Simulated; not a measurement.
# Changing one interface of TiC/SiC/NbC, part 5 of 7

What does a monolayer at the interface do to tunnelling in TiC/SiC/NbC? The lower electrode is TiC rock salt(111), the upper one NbC rock salt(111); the barrier is SiC wurtzite(0001) (whole bilayers). In the first transport cell, after relaxation, the nearest pair of electrode and barrier is Ti–C at 2.09 Å, along the normal, at the lower face and C–Si at 1.87 Å, along the normal, at the upper one. Added layers are forced onto the same net, whatever their own spacing. All share a net of side 3.076 Å, which strains the lower electrode by +0.5 %, the upper one by -3.3 % and the barrier by -0.4 %, against typed lattice constants near PBE's. The first steps treat the bulk electrodes alone.

PBE DFT, plane waves, PAW files (the session's first sound run).

So far, transmission at the Fermi level (a spin, zone mean): step 5 (T(E) of the junction, inserted clean, atomic planes in the barrier 8) 2.5e-4; step 6 (conductance on a fine mesh, inserted clean, atomic planes in the barrier 8) 2.6e-4.

## Step 8: Transmission over a wide range of energy, inserted 2 monolayer of W at the left face, gap between the electrodes 16.04 Å

This step: PBE DFT, plane waves, PAW files; ballistic transmission by layer matching between semi-infinite leads.

System of this step: TiC/2 monolayer of W/SiC/NbC. The cell holds 40 atoms: 8 Ti, 19 C, 2 W, 4 Si and 7 Nb. Cell: a = 3.076 Å, b = 3.076 Å, c = 65.799 Å, α = 90.0°, β = 90.0°, γ = 120.0°. Regions: left electrode, 15 atoms (8 Ti and 7 C); barrier, 10 atoms (2 W, 4 C and 4 Si); right electrode, 15 atoms (8 C and 7 Nb). Vacuum lies along c.

A wide window again for the changed junction, to set beside the clean one.

input.yaml

```yaml
crystal:
  lattice:
    - [3.076, 0.0, 0.0]
    - [-1.538, 2.663894142, 0.0]
    - [0.0, 0.0, 65.7986815189]
  atoms:
    - { symbol: Ti, position: [0.33333333, 0.66666667, 0.1063851104] }
    - { symbol: C, position: [0.66666667, 0.33333333, 0.1253526103] }
    - { symbol: Ti, position: [0.0, 0.0, 0.1443201101] }
    - { symbol: C, position: [0.33333333, 0.66666667, 0.16328761] }
    - { symbol: Ti, position: [0.66666667, 0.33333333, 0.1822551098] }
    - { symbol: C, position: [0.0, 0.0, 0.2012226097] }
    - { symbol: Ti, position: [0.33333333, 0.66666667, 0.2201901095] }
    - { symbol: C, position: [0.66666667, 0.33333333, 0.2391576094] }
    - { symbol: Ti, position: [0.0, 0.0, 0.2581251092] }
    - { symbol: C, position: [0.33333333, 0.66666667, 0.2770926091] }
    - { symbol: Ti, position: [0.66666667, 0.33333333, 0.2960601089] }
    - { symbol: C, position: [0.0, 0.0, 0.3150276088] }
    - { symbol: Ti, position: [0.33333333, 0.66666667, 0.3339951086] }
    - { symbol: C, position: [0.66666667, 0.33333333, 0.3529626085] }
    - { symbol: Ti, position: [0.0, 0.0, 0.370059068] }
    - { symbol: W, position: [0.33333333, 0.66666667, 0.4040650543] }
    - { symbol: W, position: [0.66666667, 0.33333333, 0.4350613026] }
    - { symbol: C, position: [0.0, 0.0, 0.4593874605] }
    - { symbol: Si, position: [0.33333333, 0.66666667, 0.4697198469] }
    - { symbol: C, position: [0.33333333, 0.66666667, 0.4982530383] }
    - { symbol: Si, position: [0.0, 0.0, 0.5083410617] }
    - { symbol: C, position: [0.0, 0.0, 0.5368389138] }
    - { symbol: Si, position: [0.33333333, 0.66666667, 0.5470393893] }
    - { symbol: C, position: [0.33333333, 0.66666667, 0.5755622992] }
    - { symbol: Si, position: [0.0, 0.0, 0.5857746019] }
    - { symbol: C, position: [0.0, 0.0, 0.6138342821] }
    - { symbol: Nb, position: [0.33333333, 0.66666667, 0.6321477009] }
    - { symbol: C, position: [0.66666667, 0.33333333, 0.6522605616] }
    - { symbol: Nb, position: [0.0, 0.0, 0.6723734222] }
    - { symbol: C, position: [0.33333333, 0.66666667, 0.6924862829] }
    - { symbol: Nb, position: [0.66666667, 0.33333333, 0.7125991436] }
    - { symbol: C, position: [0.0, 0.0, 0.7327120042] }
    - { symbol: Nb, position: [0.33333333, 0.66666667, 0.7528248649] }
    - { symbol: C, position: [0.66666667, 0.33333333, 0.7729377256] }
    - { symbol: Nb, position: [0.0, 0.0, 0.7930505862] }
    - { symbol: C, position: [0.33333333, 0.66666667, 0.8131634469] }
    - { symbol: Nb, position: [0.66666667, 0.33333333, 0.8332763076] }
    - { symbol: C, position: [0.0, 0.0, 0.8533891682] }
    - { symbol: Nb, position: [0.33333333, 0.66666667, 0.8735020289] }
    - { symbol: C, position: [0.66666667, 0.33333333, 0.8936148896] }
kpoints:
  mp_grid: { grid: [12, 12, 1] }
scf:
  occupations: { method: fermi_dirac, width: 0.1 }
  max_iter: 150
hamiltonian:
  xc: pbe
output:
  transmission:
    kmesh: [12, 12]
    e_range: [-2.5, 2.5]
    de: 0.1
    leads: [[6, 8], [32, 34]]
  dos: { projected: true, e_range: [-6, 5], de: 0.05 }
  write_potential: true
  write_density: true
  volumetric_format: npy
  elf: true
```

Started as:

```console
$ dft run input.yaml --threads 4 --pin off --max-ram 12288MiB --backend cpu --events-out ev --progress --plain --runs-dir out
```

Numbers of over 12 decimals in the logs are rounded to 6 here.

Log:

```text
[...]
Crystal: 40 atoms, lattice volume = 539.164 Å³
Basis set: ecut = 420 eV, 10515 PW (Γ)
Bands: 194, of which v1, the nominal top of the filled ones, is band 154 counted from 1 (153 counted from 0)
Symmetry: 6 space group operations
[...]
k-points: 19 of 144 (time reversal used)
[...]
SCF iter   1: F=—  HF=-79958.074513 eV  |F-HF|=—  |Δ(HF+E_count)|=         —  Δρ=2.44e-2  dr2=4.64e2  ethr=1.77e-3  ⟨swp⟩=7.4  Hψ=17355  notcnv=0  defer=1
[...]
SCF iter  11: F=-79956.612640 eV  HF=-79956.612640 eV  |F-HF|=6.09e-8  |Δ(HF+E_count)|=   7.19e-8  Δρ=2.35e-6  dr2=8.25e-8  ethr=3.26e-11  ⟨swp⟩=14.0  Hψ=14544  notcnv=0
SCF 1 converged in 11 iterations: F = -79956.612640 eV  dr2 = 8.25e-8
[...]
transmission: 126 of 1254 steps passed
transmission: 252 of 1254 steps passed
[...]
transmission: 1254 of 1254 steps passed
[...]
SCF converged after 11 iterations
Free energy (F): -79956.612640 eV
[...]
Internal energy: -79956.104165 eV  (E = F + TS)
E sigma→0 (E₀):  -79956.358403 eV
Entropy (-TS):   -0.508475 eV (-12.712 meV/atom)
Fermi energy:    11.770913 eV
[...]
--- Band table (eV; the first three rows and the last of 19) ---
  k-point 0: bands = [... 150 lower, 11.6739, 11.7222, 11.9771, 11.9771, 12.0255, 12.1327, 12.1963, 12.1963, ... 36 higher]
  k-point 1: bands = [... 150 lower, 11.5531, 11.7092, 11.8851, 11.8962, 11.9386, 11.9898, 12.1113, 12.1754, ... 36 higher]
  k-point 2: bands = [... 150 lower, 11.4397, 11.5128, 11.5206, 11.5598, 11.6377, 11.7736, 11.9537, 12.0207, ... 36 higher]
  k-point 18: bands = [... 150 lower, 11.7104, 11.7960, 12.0842, 12.8610, 12.8618, 12.8670, 13.0876, 13.1102, ... 36 higher]
--- Transmission ---
  basis      : 73 plane waves across, 66 finite elements along
  points     : 19, standing for a mesh of 12 x 12
[...]
crystal 0  : C1Ti1, at the sites [6, 8], period 2.4961 Å, over 17.47 Å; its Hamiltonian steps by up to 11.4 meV
[...]
channels       : 2.708333e-1 a spin
[...]
slowest decay  : 0.0237 /Å at (0.1667, 0.0000)
[...]
channels       : 1.250000e0 a spin
[...]
slowest decay  : 0.3711 /Å at (0.3333, 0.3333)
  junction   : crystal 0 to crystal 1, 17.08 to 49.67 Å
    transmission   : 6.842792e-4 a spin
[...]
```

It took 3.2 min on 4 threads of Arm Neoverse V2, shared host; peak memory 3.7 GiB; 12 min of CPU time.

This step gave:

```yaml
free_energy: -79956.6126 eV
fermi_energy: 11.77 eV
transmission_at_the_fermi_level_a_spin_zone_mean: 6.84e-4
channels_of_the_lower_lead: 0.2708
channels_of_the_upper_lead: 1.25
potential_step_in_the_lower_lead: 11.4 meV
potential_step_in_the_upper_lead: 53.9 meV
```

One spin. Table of transmission, zone mean by energy, zero at the Fermi level:

```csv
energy (eV),"transmission, zone mean"
-2.50,0.0579
-2.30,0.0419
-2.20,0.0739
-2.00,0.0358
-1.90,0.0530
-1.80,0.0194
-1.50,0.00345
-1.40,0.0359
-1.30,0.0179
-1.10,0.00384
-1.00,0.0326
-0.80,0.0224
-0.60,0.00166
-0.40,6.5e-4
-0.10,5.5e-4
0.00,6.8e-4
0.10,0.00172
0.40,4.1e-4
0.60,5.4e-4
0.80,0.00507
1.10,0.00161
1.30,0.0104
1.50,0.0172
1.80,0.0115
2.00,0.0618
2.30,0.0262
2.50,0.0243
```

One spin. Table of open channels, zone mean by energy, zero at the Fermi level:

```csv
energy (eV),lower lead,upper lead
-2.50,1.77,0.583
-2.30,2.10,0.583
-2.20,2.10,0.5
-2.00,1.98,0.417
-1.80,1.69,0.285
-1.60,1.48,0.368
-1.50,1.46,0.493
-1.30,1.33,0.556
-1.10,1.12,0.604
-0.90,0.875,0.896
-0.80,0.875,0.938
-0.60,0.75,0.938
-0.40,0.5,0.972
-0.30,0.417,0.972
-0.10,0.292,1.25
0.00,0.271,1.25
0.10,0.292,1.25
0.30,0.583,1.21
0.40,0.542,1.38
0.60,0.583,1.35
0.80,0.854,1.43
0.90,0.896,1.43
1.10,0.965,1.72
1.30,1.01,1.76
1.50,1.13,1.47
1.60,1.26,1.64
1.80,1.35,1.89
2.00,1.31,2.03
2.20,1.39,1.71
2.30,1.76,1.75
2.50,1.72,1.46
```

Transmission over k1 and k2. At 0.0000 eV from the Fermi level.

Ten even steps from '0' (0.00 × 1e-2) to '9' (2.58 × 1e-2):
```
000000000000
000000000000
000000000000
000000000000
000003300000
000003930000
000000330000
000000000000
000000000000
000000000000
000000000000
000000000000
```
Columns: k1 (b1) from -0.5 to 0.417; rows upwards: k2 (b2) from -0.5 to 0.417.

Open channels of the lower lead over k1 and k2. At 0.0000 eV from the Fermi level.

Ten even steps from '0' (0.00) to '9' (3.00):
```
030000300000
003000300000
000300300000
000000000000
000009900000
033309990333
000000990000
000000000000
000000300300
000000300030
000000300003
000000000000
```
Columns: k1 (b1) from -0.5 to 0.417; rows upwards: k2 (b2) from -0.5 to 0.417.

Open channels of the upper lead over k1 and k2. At 0.0000 eV from the Fermi level.

Ten even steps from '_' (0.00) to '@' (3.00):
```
------****--------------
--------------------__--
****------------****----
--**----******----**----
--------********--------
--------****@@****------
----------********------
------**----******----**
**----****------------**
----__------------------
----------------****----
------**----------**----
```
Columns: k1 (b1) from -0.5 to 0.417; rows upwards: k2 (b2) from -0.5 to 0.417.

Projected DOS an atom over height of the atomic layer and energy from the Fermi level. Layers: Ti C Ti C Ti C Ti C Ti C Ti C Ti C Ti W W C Si C Si C Si C Si C Nb C Nb C Nb C Nb C Nb C Nb C Nb C; projections on atoms miss part of the total, and the computed bands can run out at the top of the range; a column is the mean of 3 neighbouring layers, the last of those left over.

Ten even steps from '_' (0.00 states/eV) to '@' (1.91 states/eV), each cell a mean:
```
**::--::----..__::--++::==::
++::--::--==..__..::--::::::
--..::..::==____..::--::::::
::......::--____....--::::--
..______..::____....::....::
**..____::==____....::..::**
**..____..--____........::**
______..::**____........::++
........::==__..++........--
..::::::::--____________..==
::----------__..________..::
--++++++--::__::..____....::
**##******--..----..__....::
++++++****++..--::......--++
::::::::::++..::::........__
----::--::--..--::::::::--..
::------::--::----++====**..
::::::::::--::::--@@@@@@**__
..........--::....++****==__
__________::::::..------::__
__________::......::::::::__
__________::::::..::::::..__
```
Columns: height of the atomic layer (Å) from 8.25 to 58.8 (not evenly spaced); rows upwards: energy from the Fermi level (eV) from -6 to 2.15.

Electrostatic potential energy in the ca plane at fractional y = 0.667, with atoms of Ti and C and W and Si and Nb within 0.2 Å of it. With pseudopotentials it is smooth inside the atoms' cores, unlike the true potential.

Values in eV, 5 rows by 16 columns, each cell a mean:
```
  8   7   1  10  12  11   4   3  12  10   6  -7   7   9  12   7
  9   8   6  11   4   9   8   7   7  -1   7   0   8   3  10   7
-11  -5  12   8 -21  -3  13  12 -13 -40   5  11   5 -34  -4 -24
-21 -13  13   6 -25  -7  13  13 -19 -46   4  12   3 -44 -10 -39
  6   7   9  10  -6   6  10   9   1 -14   7   5   8  -7   6   3
```
Columns run along c (16.0 Å, from fractional 0.27 to 0.51 of the cell; values clipped at the 3rd and 97th percentile), rows up along a (3.1 Å). Atoms in or near the plane, at fractional coordinates: C at (0.28, 0.33), Ti at (0.33, 0.33), W at (0.40, 0.33), Si at (0.47, 0.33), C at (0.50, 0.33).

Valence density in the ca plane at fractional y = 0.667, with atoms of Ti and C and W and Si and Nb within 0.2 Å of it. It is the smooth field of the valence electrons, not physical close to the nuclei.

Ten steps, logarithmic in the rise over the least value, from '0' (0.1 e/Å³) to '9' (5.0 e/Å³), each cell a mean:
```
33322344431012333223444333445456543334565454
33322344431012333223444333445556543334665554
54322244432234543222344555444444444444444444
66421234433456664201236888633223456665332234
77520133114567775200147999742122467775321224
77520133114567775200148999742122467775321124
76421134434456764201236898633223456665332234
55422244433234554212344565444444444444444444
```
Columns run along c (16.0 Å, from fractional 0.50 to 0.74 of the cell), rows up along a (3.1 Å). Atoms in or near the plane, at fractional coordinates: Si at (0.55, 0.33), C at (0.58, 0.33), Nb at (0.63, 0.33), C at (0.69, 0.33).

ELF in the ca plane at fractional y = 0.667, with atoms of Ti and C and W and Si and Nb within 0.2 Å of it. It is the smooth field of the valence electrons, not physical close to the nuclei.

Ten even steps from '0' (0.10) to '9' (0.88), each cell a mean:
```
01210012577411577311003432243122125676200245
00210012587412577411003432343223125676200134
15752001564100156300013222123221124786323588
68887201220355213210232367633432123553368889
86258621101623500223542562552454322201399614
85158621101613500123542551551354322102399604
78787301220466302211242377732432223543378878
26762001463110145300012222223211124776334689
```
Columns run along c (16.0 Å, from fractional 0.27 to 0.51 of the cell), rows up along a (3.1 Å). Atoms in or near the plane, at fractional coordinates: C at (0.28, 0.33), Ti at (0.33, 0.33), W at (0.40, 0.33), Si at (0.47, 0.33), C at (0.50, 0.33).

At the Fermi level the transmission is 6.8e-4, as a zone mean for one spin on this coarse mesh. In the worse lead the potential repeats within 54 meV, which the program flags as too much for a lead, so G carries that doubt.

## Step 9: Conductance on a fine mesh, inserted 2 monolayer of W at the left face, gap between the electrodes 16.04 Å

The conductance of the changed junction, on the mesh and energies of the first conductance run.

input.yaml, as its differences from that of step 8:

```diff
@@ -55,10 +55,5 @@
   transmission:
-    kmesh: [12, 12]
-    e_range: [-2.5, 2.5]
-    de: 0.1
+    kmesh: [30, 30]
+    e_range: [-0.26, 0.27]
+    de: 0.0375
     leads: [[6, 8], [32, 34]]
-  dos: { projected: true, e_range: [-6, 5], de: 0.05 }
-  write_potential: true
-  write_density: true
-  volumetric_format: npy
-  elf: true
```

Log:

```text
[...]
Crystal: 40 atoms, lattice volume = 539.164 Å³
Basis set: ecut = 420 eV, 10515 PW (Γ)
Bands: 194, of which v1, the nominal top of the filled ones, is band 154 counted from 1 (153 counted from 0)
Symmetry: 6 space group operations
[...]
k-points: 19 of 144 (time reversal used)
[...]
SCF iter   1: F=—  HF=-79958.074513 eV  |F-HF|=—  |Δ(HF+E_count)|=         —  Δρ=2.44e-2  dr2=4.64e2  ethr=1.77e-3  ⟨swp⟩=7.4  Hψ=17355  notcnv=0  defer=1
[...]
SCF iter  11: F=-79956.612640 eV  HF=-79956.612640 eV  |F-HF|=6.09e-8  |Δ(HF+E_count)|=   7.19e-8  Δρ=2.35e-6  dr2=8.25e-8  ethr=3.26e-11  ⟨swp⟩=14.0  Hψ=14544  notcnv=0
SCF 1 converged in 11 iterations: F = -79956.612640 eV  dr2 = 8.25e-8
[...]
transmission: 512 of 5096 steps passed
transmission: 1020 of 5096 steps passed
[...]
transmission: 5096 of 5096 steps passed
SCF converged after 11 iterations
Free energy (F): -79956.612640 eV
[...]
Internal energy: -79956.104165 eV  (E = F + TS)
E sigma→0 (E₀):  -79956.358403 eV
Entropy (-TS):   -0.508475 eV (-12.712 meV/atom)
Fermi energy:    11.770913 eV
[...]
--- Band table (eV; the first three rows and the last of 19) ---
  k-point 0: bands = [... 150 lower, 11.6739, 11.7222, 11.9771, 11.9771, 12.0255, 12.1327, 12.1963, 12.1963, ... 36 higher]
  k-point 1: bands = [... 150 lower, 11.5531, 11.7092, 11.8851, 11.8962, 11.9386, 11.9898, 12.1113, 12.1754, ... 36 higher]
  k-point 2: bands = [... 150 lower, 11.4397, 11.5128, 11.5206, 11.5598, 11.6377, 11.7736, 11.9537, 12.0207, ... 36 higher]
  k-point 18: bands = [... 150 lower, 11.7104, 11.7960, 12.0842, 12.8610, 12.8618, 12.8670, 13.0876, 13.1102, ... 36 higher]
--- Transmission ---
  basis      : 73 plane waves across, 56 finite elements along
  points     : 91, standing for a mesh of 30 x 30
[...]
filled         : 36.4 meV under the level at which it is neutral
    channels       : 3.766667e-1 a spin
[...]
slowest decay  : 0.0229 /Å at (0.1667, 0.0000)
[...]
filled         : 2.9 meV under the level at which it is neutral
    channels       : 1.120000e0 a spin
[...]
slowest decay  : 0.0574 /Å at (0.3667, 0.2667)
  junction   : crystal 0 to crystal 1, 17.08 to 49.67 Å
    transmission   : 8.661230e-4 a spin
[...]
resistance     : 1.1545e0 Ω µm² beyond half of each lead's own
```

Run time: 3.2 min. Hardware: 4 threads; peak memory 3.2 GiB; 12 min of CPU time.

This step gave:

```yaml
transmission_at_the_fermi_level_a_spin_zone_mean: 8.66e-4
channels_of_the_lower_lead: 0.3767
channels_of_the_upper_lead: 1.12
ballistic_conductance_of_the_lower_lead: 3.26e14 S/m²
junction_conductance: 8.65e11 S/m²
error_estimates_by_source_in_the_log_s_order: 7.4, 17.4, 17.9, 125.2, 7.7 %
resistance_area_product_beyond_the_leads: 1.155 Ω um²
```

One spin. Table of transmission, zone mean by energy, zero at the Fermi level:

```csv
energy (eV),"transmission, zone mean"
-0.260,6.9e-4
-0.223,0.00106
-0.185,8.2e-4
-0.147,8.0e-4
-0.110,8.0e-4
-0.072,8.6e-4
-0.035,9.1e-4
0.003,8.7e-4
0.040,9.9e-4
0.077,8.1e-4
0.115,0.00129
0.152,0.00466
0.190,0.00816
0.228,0.00135
0.265,0.00123
```

One spin. The open channels, zone mean by energy, zero at the Fermi level:

```csv
energy (eV),lower lead,upper lead
-0.260,0.34,1.07
-0.223,0.34,1.10
-0.185,0.347,1.10
-0.147,0.333,1.13
-0.110,0.32,1.14
-0.072,0.313,1.14
-0.035,0.317,1.12
0.003,0.377,1.12
0.040,0.373,1.19
0.077,0.36,1.21
0.115,0.407,1.21
0.152,0.407,1.23
0.190,0.42,1.25
0.228,0.393,1.25
0.265,0.453,1.28
```

Transmission over k1 and k2. At 0.0025 eV from the Fermi level; zeros and values more than six decades under the largest are shown at that floor.

log10 of the mean of each cell; the least values stand at a floor. Values, 12 rows by 16 columns:
```
-4.5 -4.2 -4.5 -6.1 -7.6 -7.6 -6.5 -4.2 -4.2 -5.3 -7.6 -7.6 -7.6 -7.6 -7.6 -7.6
-7.6 -4.3 -3.4 -3.5 -6.1 -7.6 -6.1 -3.4 -3.4 -4.5 -7.6 -7.6 -7.6 -7.6 -7.6 -7.6
-7.6 -7.6 -3.9 -3.4 -3.3 -4.0 -7.6 -3.4 -3.1 -4.3 -7.6 -7.6 -7.6 -7.6 -7.6 -7.6
-7.6 -7.6 -7.6 -4.4 -3.1 -3.4 -7.6 -3.8 -3.0 -4.3 -7.6 -7.6 -7.6 -7.6 -7.6 -7.6
-7.6 -5.8 -5.6 -6.5 -7.6 -3.2 -2.2 -2.1 -2.2 -3.2 -7.6 -7.6 -5.9 -5.5 -7.6 -7.6
-4.5 -4.1 -3.3 -3.3 -3.0 -3.0 -2.1 -1.6 -1.7 -2.0 -2.8 -3.0 -3.3 -3.2 -4.0 -4.3
-4.8 -4.4 -3.8 -3.5 -3.5 -3.7 -2.7 -2.1 -1.7 -1.9 -2.4 -3.8 -3.5 -3.6 -3.8 -4.4
-7.6 -7.6 -7.6 -7.6 -7.6 -7.6 -7.6 -3.1 -2.4 -2.4 -2.7 -7.6 -7.6 -7.6 -7.6 -7.6
-7.6 -7.6 -7.6 -7.6 -7.6 -7.6 -7.0 -3.3 -2.9 -4.3 -7.6 -2.9 -3.2 -4.9 -7.6 -7.6
-7.6 -7.6 -7.6 -7.6 -7.6 -7.6 -6.0 -3.4 -3.1 -4.4 -7.6 -4.4 -3.5 -3.1 -4.0 -7.6
-7.6 -7.6 -7.6 -7.6 -7.6 -7.6 -7.6 -4.1 -3.6 -4.5 -7.6 -7.6 -6.0 -3.8 -3.9 -4.4
-4.8 -5.9 -7.6 -7.6 -7.6 -7.6 -7.6 -4.6 -4.3 -5.3 -7.6 -7.6 -7.6 -7.6 -4.8 -4.3
```
Columns: k1 (b1) from -0.5 to 0.467; rows upwards: k2 (b2) from -0.5 to 0.467.

G = 8.6e11 S/m² (1/G = 1.16 Ω µm²), 3.4 times the clean junction. The largest error estimate is 125 %, from the leads' potential steps. In the worse lead the potential repeats within 54 meV, which the program flags as too much for a lead, so G carries that doubt.

(Part 5 of 7 ends here.)

[Logs are printed without paths, hosts, clocks, repeated set-up lines and the standing remarks that a program may print on its own settings, such as how far it seeks lower states.]

[Hosts, paths, dates, database ids (printed as entryN), source tags and the programs' standing remarks are cut or masked in the printed files.]
